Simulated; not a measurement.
# Current across vacuum gaps: V(100) / 4.75 Å vacuum / V(100) and others

The current across several gaps between the same faces, first V(100) / 4.75 Å vacuum / V(100).

Main program and level: unnamed code; plane-wave DFT, PBEsol, PAW files; density and current solved under bias between two reservoirs (Landauer), atoms on ideal sites; PAW set soft_1.

### Step 1. Starting point

The cell holds 32 atoms: 32 V. Cell: a = 3.026 Å, b = 3.026 Å, c = 64.140 Å, α = 90.0°, β = 90.0°, γ = 90.0°. It derives from V. Regions: left lead, 16 atoms (16 V); right lead, 16 atoms (16 V). Vacuum lies along c.

### Step 2. The sweep at 4.75 Å

The density is solved on a 6×6 mesh with one point along the slab's normal, since vacuum closes the cell; the transmission takes a finer 18×18 mesh, because tunnelling weighs small parts of the zone. The current is taken at 300 K, and the energy step of 0.036 eV resolves that Fermi function; the density is filled with the wider smearing of 0.1 eV, which the coarser mesh needs. The outer part of each lead acts as a reservoir.

t

input.yaml

```yaml
crystal:
  lattice:
    - [3.026, 0.0, 0.0]
    - [0.0, 3.026, 0.0]
    - [0.0, 0.0, 64.14]
  atoms:
    - { symbol: V, position: [0.0, 0.0, 0.1091362644] }
    - { symbol: V, position: [0.5, 0.5, 0.1327252884] }
    - { symbol: V, position: [0.0, 0.0, 0.1563143124] }
    - { symbol: V, position: [0.5, 0.5, 0.1799033365] }
    - { symbol: V, position: [0.0, 0.0, 0.2034923605] }
    - { symbol: V, position: [0.5, 0.5, 0.2270813845] }
    - { symbol: V, position: [0.0, 0.0, 0.2506704085] }
    - { symbol: V, position: [0.5, 0.5, 0.2742594325] }
    - { symbol: V, position: [0.0, 0.0, 0.2978484565] }
    - { symbol: V, position: [0.5, 0.5, 0.3214374805] }
    - { symbol: V, position: [0.0, 0.0, 0.3450265045] }
    - { symbol: V, position: [0.5, 0.5, 0.3686155285] }
    - { symbol: V, position: [0.0, 0.0, 0.3922045525] }
    - { symbol: V, position: [0.5, 0.5, 0.4157935766] }
    - { symbol: V, position: [0.0, 0.0, 0.4393826006] }
    - { symbol: V, position: [0.5, 0.5, 0.4629716246] }
    - { symbol: V, position: [0.5, 0.5, 0.5370283754] }
    - { symbol: V, position: [0.0, 0.0, 0.5606173994] }
    - { symbol: V, position: [0.5, 0.5, 0.5842064234] }
    - { symbol: V, position: [0.0, 0.0, 0.6077954475] }
    - { symbol: V, position: [0.5, 0.5, 0.6313844715] }
    - { symbol: V, position: [0.0, 0.0, 0.6549734955] }
    - { symbol: V, position: [0.5, 0.5, 0.6785625195] }
    - { symbol: V, position: [0.0, 0.0, 0.7021515435] }
    - { symbol: V, position: [0.5, 0.5, 0.7257405675] }
    - { symbol: V, position: [0.0, 0.0, 0.7493295915] }
    - { symbol: V, position: [0.5, 0.5, 0.7729186155] }
    - { symbol: V, position: [0.0, 0.0, 0.7965076395] }
    - { symbol: V, position: [0.5, 0.5, 0.8200966635] }
    - { symbol: V, position: [0.0, 0.0, 0.8436856876] }
    - { symbol: V, position: [0.5, 0.5, 0.8672747116] }
    - { symbol: V, position: [0.0, 0.0, 0.8908637356] }
kpoints:
  mp_grid: { grid: [6, 6, 1] }
hamiltonian:
  xc: pbesol
  pseudopotentials: { kind: paw, paw: { folder: soft_1 }, xc_functional: pbe }
scf:
  occupations: { method: fermi_dirac, width: 0.1 }
  max_iter: 80
output:
  current_voltage:
    leads: [[7, 9], [23, 25]]
    bias: [0.6]
    kmesh: [18, 18]
    de: 0.036
    electrode_ends: [15, 16]
  write_potential: true
  write_density: true
  volumetric_format: npy
  elf: true
```

The run is started by

```console
$ dft run input.yaml --threads 4 --pin off --max-ram 15360MiB --backend cpu --events-out ev --progress --plain --runs-dir out
```

Numbers of over 12 decimals in the logs are rounded to 6 here.

The log of the run:

```text
Engine: dft, x86_64-unknown-linux-gnu
Pseudopotentials: kind: paw
Pseudopotential: V, paw, valence charge 13, recommended cutoff 420 eV (normal), soft_1/V.paw
Functional definition: PBEsol
  exchange = pbesol_x
  correlation = pbesol_c
Crystal: 32 atoms, lattice volume = 587.309 Å³
Basis set: ecut = 420 eV, 11327 PW (Γ)
Bands: 250, of which v1, the nominal top of the filled ones, is band 208 counted from 1 (207 counted from 0)
Symmetry: 16 space group operations
Space group: P4/mmm (ITA 123), of the structure as read, at distance tolerance 8.4e-5 Å
k-points: 10 of 36
Non-local potential: V, projectors of the file, l = 0: 3, l = 1: 2, l = 2: 3, l = 3: 1
PAW form: soft (Blöchl's): semilocal exchange-correlation on the pseudo side does not see the compensation charge
PAW frozen core: V, regenerated for the run's functional, and the local potential with it (the file was generated under x = pbe(κ = 0.804, μ = 0.219515), c = pbe(β = 0.066725))
PAW one-centre angular grid: V, 590 points (default); XC on 64 Gauss nodes
Initial density: superposition of atomic densities (neutral atoms: chi_scale 0, normalization atom)
Initial wavefunctions: pseudopotential atomic-orbital guess
Functional: x = pbesol(κ = 0.804, μ = 0.123457), c = pbesol(β = 0.046)
SCF iter   1: F=—  HF=-92351.226596 eV  |F-HF|=—  |Δ(HF+E_count)|=         —  Δρ=1.14e-1  dr2=1.54e3  ethr=3.10e-3  ⟨swp⟩=8.4  Hψ=10412  notcnv=0
preconditioner: auto → LDOS  [metal: Δε(μ)=0.016 eV  Ē_g=3.465 eV  σ=0.100 eV  W_gap=0.04  n_scr=176 (ndim 8)  ℏωp=19.4 eV  f_vac=0.195  D(μ)=33.77/eV (n_scr^D=376)  β→1.0]
SCF iter   2: F=—  HF=-92390.244490 eV  |F-HF|=—  |Δ(HF+E_count)|=    3.90e1  Δρ=2.74e-1  dr2=7.30e3  ethr=3.10e-3  ⟨swp⟩=18.5  Hψ=26871  notcnv=0  defer=5  recentre
SCF iter   3: F=—  HF=-92329.396565 eV  |F-HF|=—  |Δ(HF+E_count)|=    6.08e1  Δρ=7.72e-2  dr2=4.73e2  ethr=3.10e-3  ⟨swp⟩=15.3  Hψ=15907  notcnv=0  defer=12
SCF iter   4: F=—  HF=-92324.963800 eV  |F-HF|=—  |Δ(HF+E_count)|=    4.43e0  Δρ=3.53e-2  dr2=1.42e2  ethr=3.10e-3  ⟨swp⟩=10.1  Hψ=9039  notcnv=0  defer=16
SCF iter   5: F=—  HF=-92323.677265 eV  |F-HF|=—  |Δ(HF+E_count)|=    1.29e0  Δρ=1.51e-2  dr2=3.82e1  ethr=3.10e-3  ⟨swp⟩=4.6  Hψ=4396  notcnv=0  defer=2
SCF iter   6: F=—  HF=-92322.496250 eV  |F-HF|=—  |Δ(HF+E_count)|=    1.18e0  Δρ=1.13e-2  dr2=1.15e1  ethr=3.10e-3  ⟨swp⟩=3.7  Hψ=3766  notcnv=0
SCF iter   7: F=—  HF=-92322.441043 eV  |F-HF|=—  |Δ(HF+E_count)|=   5.52e-2  Δρ=5.68e-3  dr2=1.33e0  ethr=2.75e-3  ⟨swp⟩=4.6  Hψ=4720  notcnv=0  defer=1
SCF iter   8: F=—  HF=-92322.454924 eV  |F-HF|=—  |Δ(HF+E_count)|=   1.39e-2  Δρ=3.90e-3  dr2=1.09e0  ethr=3.19e-4  ⟨swp⟩=5.5  Hψ=5079  notcnv=0  defer=2
SCF iter   9: F=—  HF=-92322.397151 eV  |F-HF|=—  |Δ(HF+E_count)|=   5.78e-2  Δρ=1.48e-3  dr2=8.43e-2  ethr=2.63e-4  ⟨swp⟩=2.5  Hψ=3246  notcnv=0  defer=1
SCF iter  10: F=—  HF=-92322.388601 eV  |F-HF|=—  |Δ(HF+E_count)|=   8.55e-3  Δρ=2.83e-4  dr2=4.95e-3  ethr=2.03e-5  ⟨swp⟩=2.5  Hψ=3394  notcnv=0
SCF iter  11: F=—  HF=-92322.388933 eV  |F-HF|=—  |Δ(HF+E_count)|=   3.32e-4  Δρ=1.63e-4  dr2=2.02e-3  ethr=1.19e-6  ⟨swp⟩=2.8  Hψ=4028  notcnv=0
SCF iter  12: F=—  HF=-92322.389008 eV  |F-HF|=—  |Δ(HF+E_count)|=   7.46e-5  Δρ=5.73e-5  dr2=1.26e-4  ethr=4.86e-7  ⟨swp⟩=2.2  Hψ=2921  notcnv=0
SCF iter  13: F=—  HF=-92322.389059 eV  |F-HF|=—  |Δ(HF+E_count)|=   5.14e-5  Δρ=2.21e-5  dr2=3.03e-5  ethr=3.02e-8  ⟨swp⟩=2.6  Hψ=4252  notcnv=0
SCF iter  14: F=—  HF=-92322.389759 eV  |F-HF|=—  |Δ(HF+E_count)|=   7.00e-4  Δρ=5.80e-6  dr2=1.92e-6  ethr=7.28e-9  ⟨swp⟩=2.3  Hψ=3028  notcnv=0
SCF iter  15: F=—  HF=-92322.389759 eV  |F-HF|=—  |Δ(HF+E_count)|=   3.31e-7  Δρ=2.58e-6  dr2=1.88e-7  ethr=4.63e-10  ⟨swp⟩=3.1  Hψ=4212  notcnv=0
SCF iter  16: F=-92322.389759 eV  HF=-92322.389759 eV  |F-HF|=6.53e-9  |Δ(HF+E_count)|=   2.71e-8  Δρ=6.64e-7  dr2=9.62e-9  ethr=2.40e-11  ⟨swp⟩=28.5  Hψ=11821  notcnv=0
SCF 1 converged in 16 iterations: F = -92322.389759 eV  dr2 = 9.62e-9
  greatest PAW one-centre occupation: 1.000 electrons in one spin orbital (limit 2), on the V atom at site 17 (counted from 0), in its partial waves of l = 0
bias +0 V, iteration  1: dr2 2.40e-1 eV, mean Fermi level 11.1877 eV
bias +0 V, iteration  2: dr2 2.26e-3 eV, mean Fermi level 11.1888 eV
bias +0 V, iteration  3: dr2 6.29e-4 eV, mean Fermi level 11.1874 eV
bias +0 V, iteration  4: dr2 6.67e-5 eV, mean Fermi level 11.1883 eV
bias +0 V, iteration  5: dr2 2.79e-5 eV, mean Fermi level 11.1884 eV
bias +0 V, iteration  6: dr2 6.31e-6 eV, mean Fermi level 11.1885 eV
bias +0 V, iteration  7: dr2 2.11e-7 eV, mean Fermi level 11.1885 eV
bias +0 V, iteration  8: dr2 3.13e-8 eV, mean Fermi level 11.1886 eV
bias +0.6 V, iteration  1: dr2 4.39e3 eV, mean Fermi level 11.2199 eV
bias +0.6 V, iteration  2: dr2 5.68e2 eV, mean Fermi level 11.1985 eV
bias +0.6 V, iteration  3: dr2 1.01e2 eV, mean Fermi level 11.1822 eV
bias +0.6 V, iteration  4: dr2 1.07e-1 eV, mean Fermi level 11.1898 eV
bias +0.6 V, iteration  5: dr2 3.27e-2 eV, mean Fermi level 11.1898 eV
bias +0.6 V, iteration  6: dr2 3.96e-3 eV, mean Fermi level 11.1894 eV
bias +0.6 V, iteration  7: dr2 8.98e-5 eV, mean Fermi level 11.1895 eV
bias +0.6 V, iteration  8: dr2 2.08e-5 eV, mean Fermi level 11.1893 eV
bias +0.6 V, iteration  9: dr2 2.98e-6 eV, mean Fermi level 11.1892 eV
bias +0.6 V, iteration 10: dr2 7.66e-7 eV, mean Fermi level 11.1891 eV
bias +0.6 V, iteration 11: dr2 1.33e-7 eV, mean Fermi level 11.1891 eV
bias +0.6 V, iteration 12: dr2 2.61e-8 eV, mean Fermi level 11.1891 eV
transmission: 161 of 1595 steps passed
transmission: 319 of 1595 steps passed
[...]
transmission: 1595 of 1595 steps passed
WARN: The output density's exchange-correlation potential varies sharply where the density is thin. Do not read a vacuum level from v_tot or v_xc, or from such a field of the output density. On a cell that repeats whose density bears no net charge and no dipole along the vacuum's axis use v_es (v_loc + v_h of the components); under efield.dipole_correction with no amplitude use v_es + v_field, which holds any externa [...]
SCF converged after 16 iterations
Free energy (F): -92322.389759 eV
Harris-Foulkes:  -92322.389759 eV  (|F-HF|=6.53e-9)
Internal energy: -92320.569169 eV  (E = F + TS)
E sigma→0 (E₀):  -92321.479464 eV
Entropy (-TS):   -1.820590 eV (-56.893 meV/atom)
Fermi energy:    11.184357 eV
--- Per-component energies (eV) ---
  E_band       = -6840.684325
  E_kinetic    = 9413.728630
  E_local      = -593483.406184  (includes V_loc(G=0)·N_el)
  E_nonlocal   = 2648.143434
  E_hartree    = 292975.228463
  E_xc         = -3637.864978
  E_vxc        = -4620.274539  (∫ρ·V_xc dr)
  E_paw        = -35151.659693  (= ΣΔE_a)
  E_vpaw       = -6749.396073  (= ΣTr[D̂ρ^β])
  E_aug_tail   = 0.031797  (compensation charges beyond the density's cutoff)
  E_ewald      = 234910.439623
  E_core_change = 4.789739  (= ΣΔE_core)
  E_smearing   = -1.820590  (= −TS)
  E_closure    = -0.000000  (closes the sum)
  Σ components = -92322.389759   (vs F -92322.389759, Δ=0.00e0)
--- Band table (eV; the first three rows and the last of 10) ---
  k-point 0: bands = [... 204 lower, 11.5896, 11.6032, 11.6032, 11.6036, 11.6036, 11.6284, 11.6285, 11.7039, ... 38 higher]
  k-point 1: bands = [... 204 lower, 11.3608, 11.3885, 11.4568, 11.4646, 11.5012, 11.5016, 11.5301, 11.5319, ... 38 higher]
  k-point 2: bands = [... 204 lower, 11.2658, 11.2693, 11.3765, 11.3845, 11.4071, 11.4073, 11.4097, 11.4101, ... 38 higher]
  k-point 9: bands = [... 204 lower, 11.0797, 11.0797, 11.0847, 11.0847, 11.5072, 11.5072, 11.5133, 11.5133, ... 38 higher]
--- Current–voltage curve ---
  leads      : [7, 9] from 7.00 to 29.70 and [23, 25] from 34.44 to 57.14 Å, reservoirs outside 21.44 and 42.70
  electrodes : end at 29.70 and 34.44 Å
  density    : 491 bands, filled at a thermal energy of 1.000e-1 eV; current at 300 K
  bias (V)   current (A)   every other point   every other energy   edges, levels   drop (V)   electrons moved   misfit (meV)   iterations
        +0      0.0000e0            0.0000e0             0.0000e0        0.0000e0     +0.000            0.00e0           37.0   8
      +0.6     6.5164e-6           6.9903e-6            6.5007e-6       2.7244e-7     +0.569           2.61e-3           41.6   12
  At 0 V the conductance is 1.5436e-5 S, 1.6858e14 S/m².
```

Elapsed: 7.2 min, on 4 threads of Intel Xeon 6975P-C (Granite Rapids), shared host; peak memory 8.5 GiB.

This run has no spin polarisation, although V can carry a moment.

This step gave:

```yaml
free_energy: -92322.3898 eV
energy_at_zero_smearing: -92321.4795 eV
fermi_energy: 11.18 eV
conductance_at_0_v: 1.69e14 S/m²
conductance_at_0_v_per_cell: 0.1992 G₀
current_at_0p6_v: 6.52e-6 A
voltage_drop_at_0p6_v: 0.5688 V
cell_area: 9.157 Å²
i_v_at_the_lowest_positive_bias_per_cell: 0.1402 G₀
```

Cell area 9.157 Å². Table of current through one cell, I by bias:

| bias (V) | current through one cell, I (μA) |
| --- | --- |
| 0.000 | 0 |
| 0.600 | 6.52 |

Curves for up to five of the biases; the window between the two Fermi levels is ±V/2. Table of transmission per spin, zone mean by energy, zero at the mean Fermi level; read off at these points:

| energy (eV) | 0 V | 0.6 V |
| --- | --- | --- |
| -0.576 | - | 0.120 |
| -0.540 | - | 0.105 |
| -0.504 | - | 0.0863 |
| -0.468 | - | 0.0862 |
| -0.432 | - | 0.0907 |
| -0.396 | - | 0.123 |
| -0.360 | - | 0.120 |
| -0.324 | - | 0.121 |
| -0.288 | 0.144 | 0.122 |
| -0.252 | 0.159 | 0.116 |
| -0.216 | 0.156 | 0.116 |
| -0.180 | 0.151 | 0.122 |
| -0.144 | 0.133 | 0.126 |
| -0.108 | 0.161 | 0.128 |
| -0.072 | 0.175 | 0.109 |
| -0.036 | 0.185 | 0.109 |
| 0.000 | 0.217 | 0.154 |
| 0.036 | 0.199 | 0.198 |
| 0.072 | 0.228 | 0.192 |
| 0.108 | 0.235 | 0.146 |
| 0.144 | 0.255 | 0.130 |
| 0.180 | 0.287 | 0.145 |
| 0.216 | 0.297 | 0.159 |
| 0.252 | 0.315 | 0.145 |
| 0.288 | 0.255 | 0.145 |
| 0.324 | - | 0.141 |
| 0.360 | - | 0.146 |
| 0.396 | - | 0.148 |
| 0.432 | - | 0.153 |
| 0.468 | - | 0.187 |
| 0.504 | - | 0.168 |
| 0.540 | - | 0.162 |
| 0.576 | - | 0.118 |

The open channels of the leads at 0 V, zone mean by energy, zero at the Fermi level:

| energy (eV) | channels left | channels right |
| --- | --- | --- |
| -0.288 | 2.77 | 2.77 |
| -0.252 | 2.98 | 2.98 |
| -0.216 | 2.97 | 2.97 |
| -0.180 | 2.80 | 2.80 |
| -0.144 | 2.80 | 2.80 |
| -0.108 | 2.77 | 2.77 |
| -0.072 | 2.61 | 2.61 |
| -0.036 | 2.53 | 2.53 |
| 0.000 | 2.44 | 2.44 |
| 0.036 | 2.42 | 2.42 |
| 0.072 | 2.33 | 2.33 |
| 0.108 | 2.22 | 2.22 |
| 0.144 | 2.10 | 2.10 |
| 0.180 | 2.06 | 2.06 |
| 0.216 | 2.01 | 2.01 |
| 0.252 | 1.86 | 1.86 |
| 0.288 | 1.74 | 1.74 |

Table of Hartree potential energy less that at 0 V, planar mean, 0.6 V by z:

| z (Å) | Hartree potential energy less that at 0 V, planar mean, 0.6 V (eV) |
| --- | --- |
| 2.5 | 0.160 |
| 5.0 | 0.295 |
| 7.5 | 0.300 |
| 10.0 | 0.300 |
| 12.5 | 0.300 |
| 15.0 | 0.297 |
| 17.5 | 0.288 |
| 20.0 | 0.286 |
| 22.5 | 0.285 |
| 25.0 | 0.283 |
| 27.5 | 0.251 |
| 30.0 | 0.208 |
| 32.5 | -0.00860 |
| 35.0 | -0.227 |
| 37.5 | -0.268 |
| 40.0 | -0.287 |
| 42.5 | -0.286 |
| 45.0 | -0.293 |
| 47.5 | -0.294 |
| 50.0 | -0.298 |
| 52.5 | -0.299 |
| 55.0 | -0.299 |
| 57.5 | -0.301 |
| 60.0 | -0.254 |
| 62.5 | -0.101 |

ELF in the ca plane at fractional y = 0.000, with atoms of V within 0.2 Å of it. It is the smooth field of the valence electrons, not physical close to the nuclei.

Values, 5 rows by 16 columns, each cell a mean:
```
0.33 0.36 0.55 0.33 0.35 0.56 0.33 0.34 0.58 0.32 0.36 0.61 0.12 0.07 0.02 0.00
0.46 0.31 0.23 0.46 0.32 0.23 0.46 0.34 0.23 0.44 0.38 0.21 0.14 0.11 0.02 0.00
0.47 0.45 0.38 0.47 0.46 0.38 0.47 0.47 0.37 0.46 0.52 0.29 0.23 0.13 0.02 0.00
0.44 0.28 0.28 0.43 0.29 0.28 0.43 0.30 0.28 0.41 0.34 0.30 0.11 0.09 0.02 0.00
0.29 0.40 0.62 0.29 0.38 0.63 0.30 0.37 0.64 0.29 0.39 0.67 0.13 0.06 0.02 0.00
```
Columns run along c (16.0 Å, from fractional 0.72 to 0.97 of the cell), rows up along a (3.0 Å). Atoms in or near the plane, at fractional coordinates: V at (0.75, 0.00), V at (0.80, 0.00), V at (0.84, 0.00), V at (0.89, 0.00).

Electrostatic potential energy in the ca plane at fractional y = 0.000, with atoms of V within 0.2 Å of it. With pseudopotentials it is smooth inside the atoms' cores, unlike the true potential.

Values in eV, 5 rows by 16 columns, each cell a mean:
```
 10 -10 -24  10  -9 -25   9  -8 -26   8  -7 -27   6  14  15  15
 13   8   3  12   8   3  12   9   2  12   9   1  12  15  15  15
 13  13  12  13  13  12  13  13  12  13  13  11  13  15  15  15
 12   3  -7  12   4  -7  12   4  -8  12   5  -9  10  15  15  15
  9 -14 -27   8 -13 -27   8 -12 -27   7 -10 -28   4  14  15  15
```
Columns run along c (16.0 Å, from fractional 0.72 to 0.97 of the cell; values clipped at the 3rd and 97th percentile), rows up along a (3.0 Å). Atoms in or near the plane, at fractional coordinates: V at (0.75, 0.00), V at (0.80, 0.00), V at (0.84, 0.00), V at (0.89, 0.00).

Valence density in the ca plane at fractional y = 0.000, with atoms of V within 0.2 Å of it. It is the smooth field of the valence electrons, not physical close to the nuclei.

Ten steps, logarithmic in the rise over the least value, from '0' (0 e/Å³) to '9' (15 e/Å³), each cell a mean:
```
22236997322258984222479862223699731000000000
22224664222235652222246532222466410000000000
22222222222222222222222222222222110000000000
22222222222222222222222222222221100000000000
22222222222222222222222222222221100000000000
22222333222223432222234322222334210000000000
22225776322247863222368752222578620000000000
22237997422269985222489962223799731000000000
```
Columns run along c (16.0 Å, from fractional 0.72 to 0.97 of the cell), rows up along a (3.0 Å). Atoms in or near the plane, at fractional coordinates: V at (0.75, 0.00), V at (0.80, 0.00), V at (0.84, 0.00), V at (0.89, 0.00).

I/V at 0.6 V is 0.1402 G0 per cell. The conductance at 0 V is 1.4 times that: the 0 V transmission averaged over ±0.3 eV is 0.21; the step from there to 0.14 is the change of the transmission under bias.

By hand: at 0.6 V the transmission averages 0.139 per spin between −V/2 and V/2, so I ≈ G0 T V = 7.748×10⁻⁵ S × 0.139 × 0.6 V = 6.5e-6 A, against 6.5e-6 A from the program's sum.

### Step 3. Gap of 6.5 Å, plane to plane

The electrodes are moved to 6.5 Å; the physical settings stay.

s

The cell differs from the one that the last finished run ended in (c 64.140 → 65.890 Å).

input.yaml

```yaml
crystal:
  lattice:
    - [3.026, 0.0, 0.0]
    - [0.0, 3.026, 0.0]
    - [0.0, 0.0, 65.89]
  atoms:
    - { symbol: V, position: [0.0, 0.0, 0.1062376688] }
    - { symbol: V, position: [0.5, 0.5, 0.1292001821] }
    - { symbol: V, position: [0.0, 0.0, 0.1521626954] }
    - { symbol: V, position: [0.5, 0.5, 0.1751252087] }
    - { symbol: V, position: [0.0, 0.0, 0.198087722] }
    - { symbol: V, position: [0.5, 0.5, 0.2210502352] }
    - { symbol: V, position: [0.0, 0.0, 0.2440127485] }
    - { symbol: V, position: [0.5, 0.5, 0.2669752618] }
    - { symbol: V, position: [0.0, 0.0, 0.2899377751] }
    - { symbol: V, position: [0.5, 0.5, 0.3129002884] }
    - { symbol: V, position: [0.0, 0.0, 0.3358628016] }
    - { symbol: V, position: [0.5, 0.5, 0.3588253149] }
    - { symbol: V, position: [0.0, 0.0, 0.3817878282] }
    - { symbol: V, position: [0.5, 0.5, 0.4047503415] }
    - { symbol: V, position: [0.0, 0.0, 0.4277128548] }
    - { symbol: V, position: [0.5, 0.5, 0.450675368] }
    - { symbol: V, position: [0.5, 0.5, 0.549324632] }
    - { symbol: V, position: [0.0, 0.0, 0.5722871452] }
    - { symbol: V, position: [0.5, 0.5, 0.5952496585] }
    - { symbol: V, position: [0.0, 0.0, 0.6182121718] }
    - { symbol: V, position: [0.5, 0.5, 0.6411746851] }
    - { symbol: V, position: [0.0, 0.0, 0.6641371984] }
    - { symbol: V, position: [0.5, 0.5, 0.6870997116] }
    - { symbol: V, position: [0.0, 0.0, 0.7100622249] }
    - { symbol: V, position: [0.5, 0.5, 0.7330247382] }
    - { symbol: V, position: [0.0, 0.0, 0.7559872515] }
    - { symbol: V, position: [0.5, 0.5, 0.7789497648] }
    - { symbol: V, position: [0.0, 0.0, 0.801912278] }
    - { symbol: V, position: [0.5, 0.5, 0.8248747913] }
    - { symbol: V, position: [0.0, 0.0, 0.8478373046] }
    - { symbol: V, position: [0.5, 0.5, 0.8707998179] }
    - { symbol: V, position: [0.0, 0.0, 0.8937623312] }
kpoints:
  mp_grid: { grid: [6, 6, 1] }
hamiltonian:
  xc: pbesol
  pseudopotentials: { kind: paw, paw: { folder: soft_1 }, xc_functional: pbe }
scf:
  occupations: { method: fermi_dirac, width: 0.1 }
  max_iter: 80
output:
  current_voltage:
    leads: [[7, 9], [23, 25]]
    bias: [0.6]
    kmesh: [18, 18]
    de: 0.036
    electrode_ends: [15, 16]
  write_potential: true
  write_density: true
  volumetric_format: npy
```

The log of the run:

```text
[...]
Crystal: 32 atoms, lattice volume = 603.333 Å³
Basis set: ecut = 420 eV, 11613 PW (Γ)
Bands: 250, of which v1, the nominal top of the filled ones, is band 208 counted from 1 (207 counted from 0)
Symmetry: 16 space group operations
[...]
k-points: 10 of 36
[...]
k-point 2: bands = [... 204 lower, 10.8752, 10.8756, 10.9886, 10.9901, 11.0177, 11.0177, 11.0192, 11.0192, ... 38 higher]
  k-point 9: bands = [... 204 lower, 10.6907, 10.6907, 10.6911, 10.6911, 11.1184, 11.1184, 11.1188, 11.1188, ... 38 higher]
--- Current–voltage curve ---
[...]
electrodes : end at 29.69 and 36.20 Å
  density    : 498 bands, filled at a thermal energy of 1.000e-1 eV; current at 300 K
[...]
At 0 V the conductance is 3.0710e-6 S, 3.3539e13 S/m².
[key lines of the parts left out:]
SCF converged after 17 iterations
Free energy (F): -92322.217067 eV
Fermi energy:    10.792960 eV
```

It took 7.7 min on 4 threads; peak memory 8.3 GiB.

This step gave:

```yaml
free_energy: -92322.2171 eV
energy_at_zero_smearing: -92321.3072 eV
fermi_energy: 10.79 eV
conductance_at_0_v: 3.35e13 S/m²
conductance_at_0_v_per_cell: 0.03964 G₀
current_at_0p6_v: 9.31e-7 A
voltage_drop_at_0p6_v: 0.5949 V
i_v_at_the_lowest_positive_bias_per_cell: 0.02002 G₀
```

Cell area 9.157 Å². Current through one cell, I against bias:

| bias (V) | current through one cell, I (μA) |
| --- | --- |
| 0.000 | 0 |
| 0.600 | 0.931 |

I/V at 0.6 V is 0.02002 G0 per cell, against 0.1402 at 4.75 Å. The conductance at 0 V is 2.0 times that: the 0 V transmission averaged over ±0.3 eV is 0.044; the step from there to 0.020 is the change of the transmission under bias.

(Continued in part 2 of 2.)

[Logs are printed without paths, hosts, clocks, repeated set-up lines and the standing remarks that a program may print on its own settings, such as how far it seeks lower states.]

[Hosts, paths, dates, database ids (printed as entryN), source tags and the programs' standing remarks are cut or masked in the printed files.]
